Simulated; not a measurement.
**Thickness series of a NbC/AlN/NbC junction**

Aim: the conductance of NbC/AlN/NbC junctions as the barrier thickens. Both electrodes are NbC rock salt(111); the barrier is AlN wurtzite(0001) (whole bilayers). In the first transport cell, after relaxation, the nearest pair of electrode and barrier is C–N at 3.19 Å, at a slant, too long for a bond, at the lower face and C–Al at 2.06 Å, along the normal, at the upper one. A gap without bonds adds to the barrier. All share a net of side 3.182 Å, which strains the lower electrode by +0.0 % and the barrier by +1.7 %, against typed lattice constants near PBE's. The first steps treat the bulk electrodes alone.

Program: an electronic-structure code. Level of theory: PBE DFT, plane waves, PAW files, in the first sound run; inputs show where later runs differ. Results are calculated unless marked as measured.

This is a report of a sequence of runs, with most program output left out.

**1. Starting point**

The structure is cubic, space group Fm-3m (No. 225). Conventional cell: a = 4.500 Å, b = 4.500 Å, c = 4.500 Å, α = 90.00°, β = 90.00°, γ = 90.00°. Nb has 6 C at 2.25 Å nearest. C has 6 Nb at 2.25 Å nearest. Farther neighbours are not listed.

**2. The strained electrode**

The electrode is held to the junction's net and relaxed along the normal; its spacing is used for the ideal lead layers.

input.yaml

```yaml
crystal:
  lattice:
    - [3.182, 0.0, 0.0]
    - [-1.591, 2.7556928348, 0.0]
    - [0.0, 0.0, 7.7941952248]
  atoms:
    - { symbol: Nb, position: [0.0, 0.0, 0.0] }
    - { symbol: C, position: [0.3333333333, 0.6666666667, 0.1666666667] }
    - { symbol: Nb, position: [0.6666666667, 0.3333333333, 0.3333333333] }
    - { symbol: C, position: [0.0, 0.0, 0.5] }
    - { symbol: Nb, position: [0.3333333333, 0.6666666667, 0.6666666667] }
    - { symbol: C, position: [0.6666666667, 0.3333333333, 0.8333333333] }
kpoints:
  mp_grid: { grid: [12, 12, 4] }
scf:
  occupations: { method: fermi_dirac, width: 0.1 }
  max_iter: 150
hamiltonian:
  xc: pbe
relax:
  f_tol: 0.01
  max_steps: 40
  cell: { fix: [a, b, angles] }
```

Command:

```sh
$ dft run input.yaml --threads 4 --pin off --max-ram 10240MiB --backend cpu --events-out ev --progress --plain --runs-dir out
```

Elapsed: 11 s, on 4 threads of Arm Neoverse V1, shared host; peak memory 0.45 GiB.

Step by step:

```csv
step,energy less that of the first step (eV),largest force component (eV/Å),pressure (GPa),volume (Å³)
1,0.0000,0.0000,-2.85,68.34
2,-0.0007,0.0000,0.65,67.54
3,-0.0042,0.0000,-1.20,67.96
4*,-0.0037,0.0000,-1.21,67.96
5,-0.0037,0.0000,-1.18,67.95
6*,-0.0037,0.0000,-1.18,67.95
```

Relaxation steps marked * repeat the geometry before them on a plane-wave basis chosen anew for their cell, so energy and pressure can jump there. Relaxation step 2 was tried and not accepted.

Forces are held to the 36 operations that the run works with; a distortion that breaks them can't arise in this run.

```
     cell as run  before  after  change
           a (Å)   3.182  3.182  -0.0 %
           b (Å)   3.182  3.182  -0.0 %
           c (Å)   7.794  7.750  -0.6 %
volume (Å³/atom)   11.39  11.33  -0.6 %
```

Final coordinates:

```xyz
6
Lattice="3.1820 0.0000 0.0000 -1.5910 2.7557 0.0000 0.0000 0.0000 7.7495" Properties=species:S:1:pos:R:3 pbc="T T T"
Nb    0.0000    0.0000    0.0000
C     0.0000    1.8371    1.2916
Nb    1.5910    0.9186    2.5832
C     0.0000    0.0000    3.8748
Nb    0.0000    1.8371    5.1663
C     1.5910    0.9186    6.4579
```

Numbers from this step:

```
free energy  : -14412.9811 eV
Fermi energy : 18.51 eV
pressure     : -1.177 GPa
```

**3. Relaxing the interfaces**

System of this step: NbC/AlN/NbC. The cell holds 16 atoms: 4 Nb, 4 C, 4 N and 4 Al. Its edges and angles: a = 3.182 Å, b = 3.182 Å, c = 34.942 Å, α = 90.0°, β = 90.0°, γ = 120.0°. Vacuum lies along c.

The starting distances are typed guesses, too rough for a quantity that is exponential in distance. A short slab in vacuum serves: only the barrier and the layers next to it are taken over, and later cells can add or drop layers in the barrier's middle. The dipole correction removes the field that unlike faces would set up across the vacuum.

input.yaml

```yaml
crystal:
  lattice:
    - [3.182, 0.0, 0.0]
    - [-1.591, 2.7556928348, 0.0]
    - [0.0, 0.0, 34.9420971085]
  atoms:
    - { symbol: Nb, position: [0.33333333, 0.66666667, 0.2289501965] }
    - { symbol: C, position: [0.66666667, 0.33333333, 0.2661269159] }
    - { symbol: Nb, position: [0.0, 0.0, 0.3033036352] }
    - { symbol: C, position: [0.33333333, 0.66666667, 0.3404803546] }
    - { symbol: "N", position: [0.66666667, 0.33333333, 0.3719610066] }
    - { symbol: Al, position: [0.0, 0.0, 0.3887164752] }
    - { symbol: "N", position: [0.0, 0.0, 0.4429587551] }
    - { symbol: Al, position: [0.66666667, 0.33333333, 0.4597142238] }
    - { symbol: "N", position: [0.66666667, 0.33333333, 0.5139565036] }
    - { symbol: Al, position: [0.0, 0.0, 0.5307119723] }
    - { symbol: "N", position: [0.0, 0.0, 0.5849542522] }
    - { symbol: Al, position: [0.66666667, 0.33333333, 0.6017097208] }
    - { symbol: C, position: [0.66666667, 0.33333333, 0.6595196454] }
    - { symbol: Nb, position: [0.0, 0.0, 0.6966963648] }
    - { symbol: C, position: [0.33333333, 0.66666667, 0.7338730841] }
    - { symbol: Nb, position: [0.66666667, 0.33333333, 0.7710498035] }
kpoints:
  mp_grid: { grid: [8, 8, 1] }
scf:
  occupations: { method: fermi_dirac, width: 0.1 }
  max_iter: 150
hamiltonian:
  xc: pbe
efield:
  axis: 3
  dipole_correction: true
relax:
  f_tol: 0.04
  max_steps: 60
output:
  forces: true
```

Elapsed: 44 s, on 4 threads; peak memory 0.79 GiB; 2.8 min of CPU time.

The steps of the relaxation:

```
step  energy less that of the first step (eV)  largest force component (eV/Å)
   1                                   0.0000                          2.9904
   2                                  -1.5927                          3.7755
   3                                  -2.5646                          2.6171
   4                                  -3.1888                          0.5336
   5                                  -3.3574                          0.3670
   6                                  -3.4071                          0.2755
   7                                  -3.3962                          0.5078
   8                                  -3.4179                          0.0659
   9                                  -3.4202                          0.0359
```

Relaxation step 7 was tried and not accepted.

The run keeps the 6 symmetry operations that it works with, so distortions that break them were not tested.

The atoms that moved most (Å):

| atom | dx | dy | dz | length |
| --- | --- | --- | --- | --- |
| C4 | 0.000 | 0.000 | -0.915 | 0.915 |
| C2 | 0.000 | 0.000 | -0.850 | 0.850 |
| Nb3 | 0.000 | 0.000 | -0.598 | 0.598 |
| N5 | 0.000 | 0.000 | 0.588 | 0.588 |
| Nb1 | 0.000 | 0.000 | -0.560 | 0.560 |
| N7 | 0.000 | 0.000 | 0.375 | 0.375 |
| N9 | 0.000 | 0.000 | 0.299 | 0.299 |
| N11 | 0.000 | 0.000 | 0.277 | 0.277 |

This step gave:

```
free energy  : -22904.5537 eV
Fermi energy : 5.512 eV
```

The largest force component on a free atom ends at 0.036 eV/Å. At one or more of this run's solves the program warned of density in the dipole ramp over its bound, where dipole, forces and levels can be off.

**4. T(E) of the junction**

This step: PBE DFT, plane waves, PAW files; ballistic transmission by layer matching between semi-infinite leads.

System of this step: NbC/AlN/NbC. The cell holds 38 atoms: 16 C, 14 Nb, 4 N and 4 Al. Its edges and angles: a = 3.182 Å, b = 3.182 Å, c = 61.908 Å, α = 90.0°, β = 90.0°, γ = 120.0°. Regions: left electrode, 15 atoms (8 C and 7 Nb); barrier, 8 atoms (4 N and 4 Al); right electrode, 15 atoms (8 C and 7 Nb). Vacuum lies along c.

The relaxed core is set between ideal electrode layers (this cell holds 8 atomic planes between the electrodes; where that differs from the relaxed slab, whole periods were copied in or cut out without a new relaxation), which the solver continues as semi-infinite leads. A wide energy window on a coarse mesh (12×12) shows where the Fermi level lies against the barrier's bands; the projected density of states shows how far the metals' states reach in.

input.yaml

```yaml
crystal:
  lattice:
    - [3.182, 0.0, 0.0]
    - [-1.591, 2.7556928348, 0.0]
    - [0.0, 0.0, 61.9079142359]
  atoms:
    - { symbol: C, position: [0.66666667, 0.33333333, 0.1130711652] }
    - { symbol: Nb, position: [0.0, 0.0, 0.1339341807] }
    - { symbol: C, position: [0.33333333, 0.66666667, 0.1547971961] }
    - { symbol: Nb, position: [0.66666667, 0.33333333, 0.1756602116] }
    - { symbol: C, position: [0.0, 0.0, 0.1965232271] }
    - { symbol: Nb, position: [0.33333333, 0.66666667, 0.2173862425] }
    - { symbol: C, position: [0.66666667, 0.33333333, 0.238249258] }
    - { symbol: Nb, position: [0.0, 0.0, 0.2591122734] }
    - { symbol: C, position: [0.33333333, 0.66666667, 0.2799752889] }
    - { symbol: Nb, position: [0.66666667, 0.33333333, 0.3008383043] }
    - { symbol: C, position: [0.0, 0.0, 0.3217013198] }
    - { symbol: Nb, position: [0.33333333, 0.66666667, 0.3425643352] }
    - { symbol: C, position: [0.66666667, 0.33333333, 0.3634273507] }
    - { symbol: Nb, position: [0.0, 0.0, 0.3842903662] }
    - { symbol: C, position: [0.33333333, 0.66666667, 0.400154481] }
    - { symbol: "N", position: [0.66666667, 0.33333333, 0.4421884833] }
    - { symbol: Al, position: [0.0, 0.0, 0.4464239356] }
    - { symbol: "N", position: [0.0, 0.0, 0.478833166] }
    - { symbol: Al, position: [0.66666667, 0.33333333, 0.4860972517] }
    - { symbol: "N", position: [0.66666667, 0.33333333, 0.5176776478] }
    - { symbol: Al, position: [0.0, 0.0, 0.5260064344] }
    - { symbol: "N", position: [0.0, 0.0, 0.5573901053] }
    - { symbol: Al, position: [0.66666667, 0.33333333, 0.5660934056] }
    - { symbol: C, position: [0.66666667, 0.33333333, 0.5994330673] }
    - { symbol: Nb, position: [0.0, 0.0, 0.6157096338] }
    - { symbol: C, position: [0.33333333, 0.66666667, 0.6365726493] }
    - { symbol: Nb, position: [0.66666667, 0.33333333, 0.6574356648] }
    - { symbol: C, position: [0.0, 0.0, 0.6782986802] }
    - { symbol: Nb, position: [0.33333333, 0.66666667, 0.6991616957] }
    - { symbol: C, position: [0.66666667, 0.33333333, 0.7200247111] }
    - { symbol: Nb, position: [0.0, 0.0, 0.7408877266] }
    - { symbol: C, position: [0.33333333, 0.66666667, 0.761750742] }
    - { symbol: Nb, position: [0.66666667, 0.33333333, 0.7826137575] }
    - { symbol: C, position: [0.0, 0.0, 0.8034767729] }
    - { symbol: Nb, position: [0.33333333, 0.66666667, 0.8243397884] }
    - { symbol: C, position: [0.66666667, 0.33333333, 0.8452028039] }
    - { symbol: Nb, position: [0.0, 0.0, 0.8660658193] }
    - { symbol: C, position: [0.33333333, 0.66666667, 0.8869288348] }
kpoints:
  mp_grid: { grid: [12, 12, 1] }
scf:
  occupations: { method: fermi_dirac, width: 0.1 }
  max_iter: 150
hamiltonian:
  xc: pbe
output:
  transmission:
    kmesh: [12, 12]
    e_range: [-2, 3]
    de: 0.1
    leads: [[6, 8], [30, 32]]
  dos: { projected: true, e_range: [-6, 5], de: 0.05 }
  write_potential: true
  write_density: true
  volumetric_format: npy
  elf: true
```

Run time: 3.5 min. Hardware: 4 threads; peak memory 3.3 GiB; 14 min of CPU time.

Numbers from this step:

| Quantity | Value |
| --- | --- |
| free energy | -71445.7371 eV |
| Fermi energy | 10.55 eV |
| level to which the leads are filled | 0 eV from the Fermi level |
| transmission at the Fermi level (a spin, zone mean) | 0.01820 |
| channels of the lower lead | 1.333 |
| channels of the upper lead | 1.333 |
| potential step in the lower lead | 64.2 meV |
| potential step in the upper lead | 14.9 meV |

One spin. Table of transmission, zone mean by energy, zero at the Fermi level:

energy (eV), log10 transmission, zone mean and a bar from the least value:
```
    -2.00       -1.2 ##########################
    -1.80       -1.0 ############################
    -1.70       -0.8 ##############################
    -1.50       -0.8 ##############################
    -1.30       -0.9 ############################
    -1.00       -0.8 ##############################
    -0.80       -1.5 #######################
    -0.60       -2.0 ##################
    -0.30       -1.9 ####################
    -0.20       -1.3 #########################
    -0.10       -1.5 ########################
     0.00       -1.7 #####################
     0.10       -1.2 ##########################
     0.40       -2.6 #############
     0.60       -2.8 ############
     0.90       -3.0 ##########
     1.10       -3.2 ########
     1.30       -3.5 #####
     1.60       -3.8 ###
     1.80       -3.9 ##
     2.00       -4.1 
     2.30       -4.1 
     2.50       -4.1 
     2.80       -3.9 #
     3.00       -3.8 ###
```

One spin. The open channels, zone mean by energy, zero at the Fermi level:

```csv
energy (eV),lower lead,upper lead
-2.00,0.417,0.417
-1.80,0.292,0.292
-1.50,0.5,0.5
-1.30,0.569,0.569
-1.00,0.938,0.938
-0.80,0.965,0.965
-0.60,1.09,1.09
-0.30,1.17,1.17
-0.10,1.25,1.25
0.00,1.33,1.33
0.10,1.42,1.42
0.40,1.39,1.39
0.60,1.39,1.39
0.90,1.81,1.81
1.10,1.76,1.76
1.30,1.89,1.89
1.60,1.81,1.81
1.80,2.26,2.26
2.00,2.41,2.41
2.30,1.98,1.98
2.50,1.65,1.65
2.80,1.23,1.23
3.00,1.35,1.35
```

Transmission over k1 and k2. At 0.0000 eV from the Fermi level.

Ten even steps from '0' (0.000) to '9' (0.320):
```
000000000000
000000000000
000200200000
000000000000
000003300000
000203930200
000000330000
000000000000
000000200200
000000000000
000000000000
000000000000
```
Columns: k1 (b1) from -0.5 to 0.417; rows upwards: k2 (b2) from -0.5 to 0.417.

Open channels of the lower lead over k1 and k2. At 0.0000 eV from the Fermi level.

Ten even steps from '_' (0.00) to '@' (3.00):
```
------****--------------
------**--**--------__--
******--------******----
--**----******----**----
----**--********--**----
--------****@@****------
------**--********--**--
------**----******----**
**----******--------****
----__--------**--**----
----------------****----
------**----------**----
```
Columns: k1 (b1) from -0.5 to 0.417; rows upwards: k2 (b2) from -0.5 to 0.417.

Projected DOS an atom over height of the atomic layer and energy from the Fermi level. Layers: C Nb C Nb C Nb C Nb C Nb C Nb C Nb C AlN AlN N Al N Al C Nb C Nb C Nb C Nb C Nb C Nb C Nb C; projections on atoms miss part of the total, and the computed bands can run out at the top of the range; a column is the mean of 3 neighbouring layers, the last of those left over.

Ten even steps from '0' (0.00 states/eV) to '9' (1.96 states/eV), each cell a mean:
```
363520036363
253510035352
132310023231
131310013231
132210013231
121210012121
321122012123
311141021113
211142031112
310124121013
200014320001
100004210001
211113210112
311133221113
111122221111
332342232233
454552154454
399931159993
266522135662
022212212221
122213322221
122201112220
```
Columns: height of the atomic layer (Å) from 8.29 to 53.6 (not evenly spaced); rows upwards: energy from the Fermi level (eV) from -6 to 2.45.

ELF in the ca plane at fractional y = 0.000, with atoms of Nb and C and Al and N within 0.2 Å of it. It is the smooth field of the valence electrons, not physical close to the nuclei.

Ten even steps from '0' (0.02) to '9' (0.86), each cell a mean:
```
05995686211000289758840002776851122478458732
12589995114541158999731232367623421247887411
52247762136885213677522566421146621213553121
52011211257886200122113688852368633321221232
52124431247886211344213678631257622321331232
32368984125774236899621354334324521125875211
04798996112200279889830111688831221368788621
06982386200000299517840002853751112587128842
```
Columns run along c (16.0 Å, from fractional 0.45 to 0.71 of the cell), rows up along a (3.2 Å). Atoms in or near the plane, at fractional coordinates: N at (0.48, 0.00), Al at (0.53, 0.00), N at (0.56, 0.00), Nb at (0.62, 0.00), C at (0.68, 0.00).

Valence density in the ca plane at fractional y = 0.000, with atoms of Nb and C and Al and N within 0.2 Å of it. It is the smooth field of the valence electrons, not physical close to the nuclei.

Ten steps, logarithmic in the rise over the least value, from '0' (0.0 e/Å³) to '9' (5.0 e/Å³), each cell a mean:
```
00000000000000000123589996333345777643333479
00000000000000000123468875433344566543333457
00000000000000001234444444444454444445444444
00000000000000001244443344555565433456555543
00000000000000001234444444555554444455555444
00000000000000001233456654444444555444444456
00000000000000000123579985333345677643333479
00000000000000000123699997332345777653323589
```
Columns run along c (16.0 Å, from fractional 0.00 to 0.26 of the cell), rows up along a (3.2 Å). Atoms in or near the plane, at fractional coordinates: Nb at (0.13, 0.00), C at (0.20, 0.00).

Electrostatic potential energy in the ca plane at fractional y = 0.000, with atoms of Nb and C and Al and N within 0.2 Å of it. With pseudopotentials it is smooth inside the atoms' cores, unlike the true potential.

Ten even steps from '0' (-55 eV) to '9' (16 eV), each cell a mean:
```
41279999974000489999878878841389987787786126
87788889987424799999977778987899998777899778
89987788998878899999998899999889999988999988
89886678899999999999999999998888999999999987
89887678899889999999999999998888999999999988
88888889988656899999988789998899999878899989
64589999985101589999877778964689997777787558
30069999973000389999778877820279987788784005
```
Columns run along c (16.0 Å, from fractional 0.32 to 0.57 of the cell; values clipped at the 3rd and 97th percentile), rows up along a (3.2 Å). Atoms in or near the plane, at fractional coordinates: C at (0.32, 0.00), Nb at (0.38, 0.00), Al at (0.45, 0.00), N at (0.48, 0.00), Al at (0.53, 0.00), N at (0.56, 0.00).

At the Fermi level the transmission is 0.018, as a zone mean for one spin on this coarse mesh. At the Fermi level the layers of this cell's barrier hold from 0.014 to 1.1 states an eV and atom. In the worse lead the potential repeats within 64 meV, which the program flags as too much for a lead, so G carries that doubt.

(Continued in part 2 of 3.)

[Logs are printed without paths, hosts, clocks, repeated set-up lines and the standing remarks that a program may print on its own settings, such as how far it seeks lower states.]

[Hosts, paths, dates, database ids (printed as entryN), source tags and the programs' standing remarks are cut or masked in the printed files.]
